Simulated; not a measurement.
Entries from a set of simulations; values are calculated unless marked as measured.

### Twisted graphene double bilayer, 38.21° (56 atoms): support functions against a reference

The cell holds 56 atoms: 56 C. Its edges and angles: a = 6.508 Å, b = 6.509 Å, c = 24.180 Å, α = 90.0°, β = 90.0°, γ = 120.0°. It derives from C (graphene). graphene (a = 2.46 A) under graphene (a = 2.46 A), double bilayer, commensurate cell of 7 unit cells a layer, twist 38.21 deg; facing atoms 3.33, 3.52, 3.33 A apart; 14 A of vacuum; minimised with a classical potential. Regions: layer 1, 14 atoms (14 C); layer 2, 14 atoms (14 C); layer 3, 14 atoms (14 C); layer 4, 14 atoms (14 C). Vacuum lies along c.

| Item | Value |
| --- | --- |
| method | Kohn-Sham DFT, PBE+D4, PAW (set soft_2), plane waves (and 3 further levels or steps) |
| program | unnamed code |
| settings of one run | cutoff 420 eV, 3×3×1 k-mesh, Fermi-Dirac occupations, smearing width 0.025 eV, threads 4, repeats 1×1×1 |
| cost | 12 runs, 19 min in all on 4 threads of Arm Neoverse V2, shared host (the runs of this entry) |
| notes | The program’s warnings: near symmetry operation missed by atoms and xc potential rough in thin density. Beside vacuum, support functions can miss their usual error bounds without a warning. |
| free energy per atom | -251.0808 eV/atom |
| r.m.s. force component | 0.02582 eV/Å |
| potential in mid-vacuum, over the Fermi level | 4.255 eV |
| wall time of the 10 DFT runs | 19 min |

Among numerical settings the force difference runs from 0.10 meV/Å (support functions high) to 0.36 meV/Å (support functions low). At 56 atoms the fastest of the runs at a preset level, support functions low, takes roughly 1.8 times the time of plane waves (whose run also made extra analyses, so the like-for-like ratio is larger), in 12 SCF cycles against 10.

[Hosts, paths, dates, database ids (printed as entryN), source tags and the programs' standing remarks are cut or masked in the printed files.]
